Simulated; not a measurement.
# How fast states decay through RbSr2LiP2

Aim: relax a made-up compound, RbSr2LiP2, and see how good a tunnel barrier it would be. It is built by putting Rb for part of the Li in the SrLiP structure of space group P6_3/mmc, with the volume rescaled by atomic radii. The parent structure comes from the Materials Project.

Calculated with an electronic-structure code; PBEsol DFT, plane waves, PAW files, in the first sound run; inputs show where later runs differ.

This is a report of a sequence of runs, with most program output left out.

The structure was built from a prototype and need not be the compound's stable phase.

### 1. The starting structure

The structure is hexagonal, space group P-6m2 (No. 187). Conventional cell: a = 4.658 Å, b = 4.658 Å, c = 8.568 Å, α = 90.00°, β = 90.00°, γ = 120.00°. Rb has 3 P at 2.69 Å and 6 Sr at 3.44 Å nearest. Nearest to Li lie 3 P at 2.69 Å and 6 Sr at 3.44 Å. Nearest to Sr lie 3 Rb at 3.44 Å and 3 Li at 3.44 Å and 6 P at 3.44 Å. P has 3 Li at 2.69 Å and 6 Sr at 3.44 Å nearest. Nearest to P lie 3 Rb at 2.69 Å and 6 Sr at 3.44 Å. It derives from SrLiP. Rb for part of the Li in the SrLiP structure of space group P6_3/mmc. Farther neighbours are not listed.

### 2. Cell and atoms at rest

The substituted atoms don't fit the parent's cell, so cell and atoms relax together. A small smearing keeps the run stable in case the gap closes on the way.

Contents of input.yaml:

```yaml
crystal:
  lattice:
    - [4.6577057838, 0.0, 0.0]
    - [-2.3288528919, 4.0336915322, 0.0]
    - [0.0, 0.0, 8.5681315114]
  atoms:
    - { symbol: Rb, position: [0.3333333333, 0.6666666667, 0.25] }
    - { symbol: Li, position: [0.6666666667, 0.3333333333, 0.75] }
    - { symbol: Sr, position: [0.0, 0.0, 0.0] }
    - { symbol: Sr, position: [0.0, 0.0, 0.5] }
    - { symbol: P, position: [0.3333333333, 0.6666666667, 0.75] }
    - { symbol: P, position: [0.6666666667, 0.3333333333, 0.25] }
kpoints:
  mp_grid: { grid: [6, 6, 4] }
scf:
  occupations: { method: gaussian, width: 0.03 }
hamiltonian:
  xc: pbesol
output:
  forces: true
  stress: true
relax:
  f_tol: 0.02
  max_steps: 60
  cell: {}
```

Command:

```console
$ dft run input.yaml --threads 2 --pin off --max-ram 4096MiB --backend cpu --events-out ev --progress --plain --runs-dir out
```

Wall time 47 s (2 threads of Arm Neoverse N1, shared host); peak memory 0.41 GiB; 91 s of CPU time.

The steps of the relaxation:

| step | energy less that of the first step (eV) | largest force component (eV/Å) | pressure (GPa) | volume (Å³) |
| --- | --- | --- | --- | --- |
| 1 | 0.0000 | 0.1563 | 1.96 | 160.98 |
| 2 | -0.5333 | 0.0226 | -0.17 | 164.52 |
| 3 | -0.7358 | 0.0006 | -0.34 | 160.85 |
| 4 | -0.7812 | 0.0066 | 0.10 | 155.73 |
| 5 | -0.7828 | 0.0060 | -0.01 | 156.71 |
| 6* | -0.7839 | 0.0059 | 0.00 | 156.71 |

Relaxation steps marked * repeat the geometry before them on a plane-wave basis chosen anew for their cell, so energy and pressure can jump there.

The run keeps the 12 symmetry operations that it works with, so distortions that break them were not tested.

| cell as run | before | after | change |
| --- | --- | --- | --- |
| a (Å) | 4.658 | 4.934 | +5.9 % |
| b (Å) | 4.658 | 4.934 | +5.9 % |
| c (Å) | 8.568 | 7.434 | -13.2 % |
| volume (Å³/atom) | 26.83 | 26.12 | -2.7 % |

The atoms that moved most (Å, as changes of fractional coordinates times the final cell):

| atom | dx | dy | dz | length |
| --- | --- | --- | --- | --- |
| Sr3 | 0.000 | 0.000 | -0.030 | 0.030 |
| Sr4 | 0.000 | 0.000 | 0.030 | 0.030 |

The relaxed structure:

```cif
data_structure
_symmetry_space_group_name_H-M 'P 1'
_symmetry_Int_Tables_number 1
_cell_length_a 4.9338
_cell_length_b 4.9338
_cell_length_c 7.4335
_cell_angle_alpha 90.000
_cell_angle_beta 90.000
_cell_angle_gamma 120.000
_cell_volume 156.71
loop_
_atom_site_label
_atom_site_type_symbol
_atom_site_fract_x
_atom_site_fract_y
_atom_site_fract_z
_atom_site_occupancy
Rb1 Rb 0.33333 0.66667 0.25000 1
Li2 Li 0.66667 0.33333 0.75000 1
Sr3 Sr 0.00000 0.00000 0.99602 1
Sr4 Sr 0.00000 0.00000 0.50398 1
P5 P 0.33333 0.66667 0.75000 1
P6 P 0.66667 0.33333 0.25000 1
```

This step gave:

- free energy: -11887.6296 eV
- Fermi energy: 7.178 eV
- pressure: -4.70e-4 GPa

The largest force component on a free atom ends at 0.0059 eV/Å.

### 3. The bulk crystal and its band edges

The energy window and the wavevectors of the next steps follow from the band edges, so these are searched first, off the mesh as well.

Contents of input.yaml:

```yaml
crystal:
  lattice:
    - [4.9337990045, 0.0, 0.0]
    - [-2.4668995022, 4.2727952751, 0.0]
    - [0.0, 0.0, 7.433546031]
  atoms:
    - { symbol: Rb, position: [0.3333333333, 0.6666666667, 0.25] }
    - { symbol: Li, position: [0.6666666667, 0.3333333333, 0.75] }
    - { symbol: Sr, position: [0.0, 0.0, -0.0039843932] }
    - { symbol: Sr, position: [0.0, 0.0, 0.5039843932] }
    - { symbol: P, position: [0.3333333333, 0.6666666667, 0.75] }
    - { symbol: P, position: [0.6666666667, 0.3333333333, 0.25] }
kpoints:
  mp_grid: { grid: [6, 6, 4] }
  band_path: { path: [VBM, CBM], npoints: 30 }
scf:
  occupations: { method: fixed }
hamiltonian:
  xc: pbesol
output:
  eigenvalues: true
  write_potential: true
  write_density: true
  volumetric_format: npy
```

Wall time 36 s (2 threads); peak memory 0.38 GiB; 70 s of CPU time.

This step gave:

```
Fermi energy        : 6.870 eV
gap on the k-mesh   : 0.6147 eV
gap on path         : 0.6147 eV, by band count; negative where bands overlap
direct gap on path  : 0.6147 eV
edge places on path : 0, 0 1/A along the path
```

Levels at VBM (eV): -2.45, -1.69, -1.69, -0.81, -0.81, 0.00, 0.61, 1.17, 1.82, 1.82, 2.08, 2.08.

The searched edges give 0.615 eV, as on the mesh.

### 4. Decaying states in the gap, plane (100), k-mesh 6×4×6

This step: PBEsol DFT, plane waves, PAW files; complex bands by layer matching along the plane's normal.

The same crystal is laid in a cell whose first two vectors span the (100) plane (indices of the standard conventional cell, whose axes can be ordered otherwise than in the bulk input). At fixed energy and wavevector in the plane the solver finds all kz, real and complex. A few wavevectors are listed, (0, 0) and (0.5, 0) in units of the plane's reciprocal vectors; the slowest state needn't be among them.

Contents of input.yaml:

```yaml
crystal:
  lattice:
    - [4.933799005, 0.0, 0.0]
    - [0.0, 7.433546031, 0.0]
    - [2.466899502, 0.0, 4.272795275]
  atoms:
    - { symbol: Rb, position: [0.3333333333, 0.25, 0.3333333333] }
    - { symbol: Li, position: [0.6666666667, 0.75, 0.6666666667] }
    - { symbol: Sr, position: [0.0, 0.9960156068, 0.0] }
    - { symbol: Sr, position: [0.0, 0.5039843932, 0.0] }
    - { symbol: P, position: [0.3333333333, 0.75, 0.3333333333] }
    - { symbol: P, position: [0.6666666667, 0.25, 0.6666666667] }
kpoints:
  mp_grid: { grid: [6, 4, 6] }
scf:
  occupations: { method: fixed }
hamiltonian:
  xc: pbesol
output:
  eigenvalues: true
  transmission:
    leads: [[0, 0]]
    kpoints: [[0.0, 0.0], [0.5, 0.0]]
    e_range: [-1.0, 1.61]
    de: 0.05
```

It took 3.3 min on 2 threads; peak memory 1 GiB.

Numbers from this step:

```
level to which the leads are filled                       : 0.3073 eV from the Fermi level
decay constant at the filling level, zone centre          : 0.1092 Å⁻¹
decay constant at the filling level, slowest listed point : 0.1092 Å⁻¹
```

K parallel (0, 0); values up to 1.5 1/Å, a degenerate pair printed once or twice; energies at which all values exceed this have no row. The Im kz of the slowest decaying states by energy, zero at the highest filled level on the SCF mesh:

| energy (eV) | decay 1 (Å⁻¹) | decay 2 (Å⁻¹) | decay 3 (Å⁻¹) | decay 4 (Å⁻¹) |
| --- | --- | --- | --- | --- |
| -1.00 | 0.211 | 0.253 | 0.326 | 0.530 |
| -0.85 | 0.170 | 0.240 | 0.335 | 0.528 |
| -0.75 | 0.0507 | 0.239 | 0.251 | 0.341 |
| -0.60 | 0.0905 | 0.262 | 0.322 | 0.350 |
| -0.50 | 0.105 | 0.265 | 0.349 | 0.354 |
| -0.35 | 0.119 | 0.266 | 0.360 | 0.373 |
| -0.20 | 0.126 | 0.137 | 0.262 | 0.364 |
| -0.10 | 0.128 | 0.192 | 0.257 | 0.365 |
| 0.00 | 0.00258 | 0.127 | 0.230 | 0.250 |
| 0.05 | 0.0711 | 0.126 | 0.245 | 0.245 |
| 0.15 | 0.118 | 0.121 | 0.234 | 0.271 |
| 0.30 | 0.109 | 0.157 | 0.212 | 0.301 |
| 0.45 | 0.0866 | 0.177 | 0.180 | 0.324 |
| 0.55 | 0.0580 | 0.141 | 0.190 | 0.337 |
| 0.70 | 0.201 | 0.353 | 0.358 | 0.361 |
| 0.80 | 0.204 | 0.339 | 0.350 | 0.355 |
| 0.95 | 0.206 | 0.219 | 0.331 | 0.349 |
| 1.10 | 0.103 | 0.152 | 0.204 | 0.307 |
| 1.20 | 0.201 | 0.204 | 0.289 | 0.337 |
| 1.35 | 0.192 | 0.257 | 0.268 | 0.322 |
| 1.45 | 0.184 | 0.230 | 0.263 | 0.317 |
| 1.60 | 0.167 | 0.180 | 0.199 | 0.309 |

K parallel (0, 0). Table of Re kz of states that move upwards by energy, zero at the highest filled level on the SCF mesh:

| energy (eV) | channel 1 (Å⁻¹) | channel 2 (Å⁻¹) |
| --- | --- | --- |
| -1.00 | -0.543 | -0.104 |
| -0.90 | -0.478 | -0.0693 |
| -0.80 | -0.423 | 0.173 |
| -0.75 | -0.397 | 0.287 |
| -0.65 | -0.350 | 0.387 |
| -0.55 | -0.306 | 0.461 |
| -0.45 | -0.264 | 0.532 |
| -0.35 | -0.223 | 0.617 |
| -0.30 | -0.202 | 0.688 |
| -0.20 | -0.158 | - |
| -0.10 | -0.107 | - |
| 0.00 | - | - |
| 0.10 | - | - |
| 0.15 | - | - |
| 0.25 | - | - |
| 0.35 | - | - |
| 0.45 | - | - |
| 0.50 | - | - |
| 0.60 | - | - |
| 0.70 | -0.684 | 0.0756 |
| 0.80 | -0.581 | 0.125 |
| 0.90 | -0.500 | 0.187 |
| 0.95 | -0.450 | 0.234 |
| 1.05 | - | - |
| 1.15 | - | - |
| 1.25 | 0.0943 | - |
| 1.35 | 0.141 | - |
| 1.40 | 0.161 | - |
| 1.50 | 0.200 | - |
| 1.60 | 0.246 | - |

K parallel (0.5, 0); values up to 1.5 1/Å, a degenerate pair printed once or twice; energies at which all values exceed this have no row. Table of Im kz of the slowest decaying states by energy, zero at the highest filled level on the SCF mesh:

| energy (eV) | decay 1 (Å⁻¹) | decay 2 (Å⁻¹) | decay 3 (Å⁻¹) | decay 4 (Å⁻¹) |
| --- | --- | --- | --- | --- |
| -1.00 | 0.168 | 0.18 | 0.690 | 0.969 |
| -0.90 | 0.180 | 0.257 | 0.693 | 0.955 |
| -0.80 | 0.184 | 0.299 | 0.694 | 0.941 |
| -0.70 | 0.182 | 0.326 | 0.695 | 0.927 |
| -0.60 | 0.173 | 0.346 | 0.694 | 0.912 |
| -0.50 | 0.150 | 0.359 | 0.692 | 0.898 |
| -0.40 | 0.0861 | 0.370 | 0.689 | 0.883 |
| -0.25 | 0.0743 | 0.201 | 0.380 | 0.683 |
| -0.15 | 0.118 | 0.250 | 0.385 | 0.679 |
| -0.05 | 0.136 | 0.284 | 0.387 | 0.674 |
| 0.00 | 0.141 | 0.299 | 0.388 | 0.671 |
| 0.05 | 0.144 | 0.312 | 0.389 | 0.668 |
| 0.15 | 0.145 | 0.335 | 0.389 | 0.662 |
| 0.25 | 0.141 | 0.355 | 0.388 | 0.655 |
| 0.35 | 0.132 | 0.374 | 0.386 | 0.648 |
| 0.45 | 0.117 | 0.383 | 0.391 | 0.640 |
| 0.55 | 0.0932 | 0.379 | 0.407 | 0.632 |
| 0.65 | 0.0497 | 0.374 | 0.422 | 0.623 |
| 0.75 | 0.369 | 0.436 | 0.614 | 0.703 |
| 0.85 | 0.362 | 0.451 | 0.604 | 0.685 |
| 1.00 | 0.351 | 0.471 | 0.589 | 0.658 |
| 1.10 | 0.342 | 0.485 | 0.579 | 0.638 |
| 1.20 | 0.333 | 0.500 | 0.567 | 0.616 |
| 1.30 | 0.322 | 0.518 | 0.556 | 0.590 |
| 1.40 | 0.310 | 0.544 | 0.550 | 0.681 |
| 1.50 | 0.0469 | 0.296 | 0.531 | 0.545 |
| 1.60 | 0.0761 | 0.281 | 0.518 | 0.539 |

At the listed wavevectors the last open channel is at -0.05 eV and the next at +0.65 eV on the grid. At +0.30 eV, the grid energy nearest the filling level (the middle of the gap on the SCF mesh), the slowest state at the listed wavevectors decays with κ = 0.109 Å⁻¹, its amplitude falling by e over 9.2 Å. Through 1 nm of this crystal that state's transmission falls by exp(−2 × 0.109 Å⁻¹ × 10 Å) = 0.11.

### 5. Decay over the two-dimensional zone

The listed points could miss the slowest state, so one energy near mid-gap is solved on a mesh of 8×4.

Edit input.yaml of step 4 so:

```diff
@@ -20,6 +20,2 @@
   eigenvalues: true
-  transmission:
-    leads: [[0, 0]]
-    kpoints: [[0.0, 0.0], [0.5, 0.0]]
-    e_range: [-1.0, 1.61]
-    de: 0.05
+  transmission: { leads: [[0, 0]], kmesh: [8, 4], e_range: [0.31, 0.32], de: 0.05 }
```

It took 100 s on 2 threads; peak memory 0.71 GiB.

This step gave:

```
least decay constant on the mesh : 0.1081 Å⁻¹
```

Slowest decay constant (1/Å; 0 where a channel is open) over k1 and k2. At 0.3100 eV from the Fermi level.

Ten even steps from '_' (0.108) to '@' (0.299):
```
==**%%%%**%%%%**
..==++==__==++==
==**%%%%**%%%%**
@@%%%%@@%%@@%%%%
```
Columns: k1 (b1) from -0.5 to 0.375; rows upwards: k2 (b2) from -0.5 to 0.25.

The least value on the mesh is 0.108 Å⁻¹ at +0.31 eV. At that energy the listed points give about 0.108 Å⁻¹ by interpolation, so the mesh holds no clearly slower state.

### 6. Decaying states in the gap, plane (001), k-mesh 6×6×4

The same for the (001) plane, at (0, 0) and (0.5, 0), to see how the decay depends on direction.

Contents of input.yaml:

```yaml
crystal:
  lattice:
    - [4.933799005, 0.0, 0.0]
    - [2.466899502, 4.272795275, 0.0]
    - [0.0, 0.0, 7.433546031]
  atoms:
    - { symbol: Rb, position: [0.6666666667, 0.6666666667, 0.25] }
    - { symbol: Li, position: [0.3333333333, 0.3333333333, 0.75] }
    - { symbol: Sr, position: [0.0, 0.0, 0.9960156068] }
    - { symbol: Sr, position: [0.0, 0.0, 0.5039843932] }
    - { symbol: P, position: [0.6666666667, 0.6666666667, 0.75] }
    - { symbol: P, position: [0.3333333333, 0.3333333333, 0.25] }
kpoints:
  mp_grid: { grid: [6, 6, 4] }
scf:
  occupations: { method: fixed }
hamiltonian:
  xc: pbesol
output:
  eigenvalues: true
  transmission:
    leads: [[0, 0]]
    kpoints: [[0.0, 0.0], [0.5, 0.0]]
    e_range: [-1.0, 1.61]
    de: 0.05
```

Run time: 68 s. Hardware: 2 threads; peak memory 0.61 GiB.

Numbers from this step:

```yaml
decay_constant_at_the_filling_level_zone_centre: 0.07546 Å⁻¹
decay_constant_at_the_filling_level_slowest_listed_point: 0.0755 Å⁻¹
```

K parallel (0, 0); values up to 1.5 1/Å, a degenerate pair printed once or twice; energies at which all values exceed this have no row. Table of Im kz of the slowest decaying states by energy, zero at the highest filled level on the SCF mesh:

| energy (eV) | decay 1 (Å⁻¹) | decay 2 (Å⁻¹) | decay 3 (Å⁻¹) | decay 4 (Å⁻¹) |
| --- | --- | --- | --- | --- |
| -1.000 | 0.421 | 0.771 | 0.801 | 1.33 |
| -0.800 | 0.0379 | 0.398 | 0.761 | 0.790 |
| -0.600 | 0.194 | 0.372 | 0.751 | 0.778 |
| -0.400 | 0.252 | 0.343 | 0.741 | 0.765 |
| -0.200 | 0.285 | 0.310 | 0.731 | 0.752 |
| 0.000 | 0.00141 | 0.272 | 0.305 | 0.719 |
| 0.200 | 0.0658 | 0.226 | 0.316 | 0.707 |
| 0.400 | 0.0806 | 0.167 | 0.320 | 0.693 |
| 0.600 | 0.0388 | 0.0954 | 0.318 | 0.677 |
| 0.800 | 0.082 | 0.311 | 0.659 | 0.670 |
| 1.000 | 0.0617 | 0.300 | 0.637 | 0.651 |
| 1.200 | 0.284 | 0.609 | 0.631 | 0.980 |
| 1.400 | 0.266 | 0.566 | 0.609 | 0.927 |
| 1.600 | 0.254 | 0.478 | 0.586 | 0.858 |

K parallel (0, 0). Table of Re kz of states that move upwards by energy, zero at the highest filled level on the SCF mesh:

| energy (eV) | channel 1 (Å⁻¹) | channel 2 (Å⁻¹) | channel 3 (Å⁻¹) |
| --- | --- | --- | --- |
| -1.00 | -0.256 | -0.221 | -0.221 |
| -0.90 | -0.233 | -0.147 | -0.147 |
| -0.80 | -0.210 | - | - |
| -0.75 | -0.199 | - | - |
| -0.65 | -0.178 | - | - |
| -0.55 | -0.157 | - | - |
| -0.45 | -0.136 | - | - |
| -0.35 | -0.115 | - | - |
| -0.30 | -0.104 | - | - |
| -0.20 | -0.0812 | - | - |
| -0.10 | -0.0547 | - | - |
| 0.00 | - | - | - |
| 0.10 | - | - | - |
| 0.15 | - | - | - |
| 0.25 | - | - | - |
| 0.35 | - | - | - |
| 0.45 | - | - | - |
| 0.50 | - | - | - |
| 0.60 | - | - | - |
| 0.70 | 0.100 | - | - |
| 0.80 | 0.150 | - | - |
| 0.90 | 0.189 | - | - |
| 0.95 | 0.205 | - | - |
| 1.05 | 0.236 | - | - |
| 1.15 | 0.264 | - | - |
| 1.25 | 0.0451 | 0.290 | - |
| 1.35 | 0.0713 | 0.315 | - |
| 1.40 | 0.0823 | 0.327 | - |
| 1.50 | 0.102 | 0.351 | - |
| 1.60 | 0.121 | 0.376 | - |

K parallel (0.5, 0); values up to 1.5 1/Å, a degenerate pair printed once or twice; energies at which all values exceed this have no row. The Im kz of the slowest decaying states by energy, zero at the highest filled level on the SCF mesh:

| energy (eV) | decay 1 (Å⁻¹) | decay 2 (Å⁻¹) | decay 3 (Å⁻¹) | decay 4 (Å⁻¹) |
| --- | --- | --- | --- | --- |
| -1.000 | 0.0660 | 0.214 | 0.616 | 0.816 |
| -0.800 | 0.206 | 0.244 | 0.654 | 0.764 |
| -0.600 | 0.257 | 0.260 | 0.696 | 0.777 |
| -0.400 | 0.266 | 0.286 | 0.641 | 0.677 |
| -0.200 | 0.265 | 0.305 | 0.523 | 0.698 |
| 0.000 | 0.255 | 0.316 | 0.593 | 0.718 |
| 0.200 | 0.233 | 0.323 | 0.611 | 0.690 |
| 0.400 | 0.194 | 0.326 | 0.618 | 0.659 |
| 0.600 | 0.114 | 0.328 | 0.621 | 0.627 |
| 0.800 | 0.329 | 0.595 | 0.621 | 0.682 |
| 1.000 | 0.329 | 0.564 | 0.620 | 0.661 |
| 1.200 | 0.326 | 0.535 | 0.616 | 0.637 |
| 1.400 | 0.317 | 0.507 | 0.610 | 0.611 |
| 1.600 | 0.302 | 0.480 | 0.582 | 0.602 |

At the listed wavevectors the last open channel is at -0.05 eV and the next at +0.65 eV on the grid. At +0.30 eV, the grid energy nearest the filling level (the middle of the gap on the SCF mesh), the slowest state at the listed wavevectors decays with κ = 0.0755 Å⁻¹, its amplitude falling by e over 13 Å; the first such run, plane (100), gave 0.109 Å⁻¹.

### 7. Band edges at another level, cutoff 1006.82 eV

This step: PBEsol DFT, plane waves, norm-conserving files.

The edges again with norm-conserving files, at the same atoms. Against that run the cutoff is 1007 eV against 420.

Contents of input.yaml:

```yaml
crystal:
  lattice:
    - [4.9337990045, 0.0, 0.0]
    - [-2.4668995022, 4.2727952751, 0.0]
    - [0.0, 0.0, 7.433546031]
  atoms:
    - { symbol: Rb, position: [0.3333333333, 0.6666666667, 0.25] }
    - { symbol: Li, position: [0.6666666667, 0.3333333333, 0.75] }
    - { symbol: Sr, position: [0.0, 0.0, -0.0039843932] }
    - { symbol: Sr, position: [0.0, 0.0, 0.5039843932] }
    - { symbol: P, position: [0.3333333333, 0.6666666667, 0.75] }
    - { symbol: P, position: [0.6666666667, 0.3333333333, 0.25] }
kpoints:
  mp_grid: { grid: [6, 6, 4] }
  band_path: { path: [VBM, CBM], npoints: 30 }
scf:
  occupations: { method: fixed }
hamiltonian:
  xc: pbesol
  pseudopotentials: { kind: nc }
output:
  eigenvalues: true
```

It took 96 s on 2 threads; peak memory 0.61 GiB.

Numbers from this step:

```
free energy        : -3171.6417 eV
Fermi energy       : 6.921 eV
gap on the k-mesh  : 0.6131 eV
gap on path        : 0.6131 eV, by band count; negative where bands overlap
direct gap on path : 0.6131 eV
```

[end of part 1 of 2]

[Logs are printed without paths, hosts, clocks, repeated set-up lines and the standing remarks that a program may print on its own settings, such as how far it seeks lower states.]

[Hosts, paths, dates, database ids (printed as entryN), source tags and the programs' standing remarks are cut or masked in the printed files.]
